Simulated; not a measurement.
armchair graphene nanoribbon (N = 16, H edges): electronic bands.

Computed with an electronic-structure code: DFT LDA, plane waves, PAW; bands of a perfect wire at the PBE geometry. Run with cutoff 420 eV, 1×1×15 k-mesh, Fermi-Dirac occupations, smearing width 0.05 eV, PAW set soft 2.

The electronic bands at the labelled points (eV, zero at the Fermi level):

| point | band 63 | band 64 | band 65 | band 66 | band 67 | band 68 | band 69 | band 70 |
| --- | --- | --- | --- | --- | --- | --- | --- | --- |
| Γ | -1.28 | -1.14 | -0.48 | -0.35 | 0.35 | 0.46 | 1.03 | 1.29 |
| halfway | -2.33 | -2.23 | -1.87 | -1.77 | 1.47 | 1.68 | 1.89 | 2.29 |
| Z | -2.90 | -2.90 | -2.44 | -2.44 | 1.79 | 1.79 | 2.39 | 2.39 |

Q: Read off the main features.

The path shows a direct gap of 0.71 eV (valence top at Γ, conduction bottom at Γ). The 132 valence electrons fill 66 bands exactly, which allows a gap.

The run (SCF and bands, LDA, HC8, 36 atoms, k-mesh 1×1×15, cutoff 420 eV) took 59 s on 4 threads of Intel Xeon Platinum 8259CL at 2.50GHz (Skylake/Cascade Lake), shared host.

[Hosts, paths, dates, database ids (printed as entryN), source tags and the programs' standing remarks are cut or masked in the printed files.]
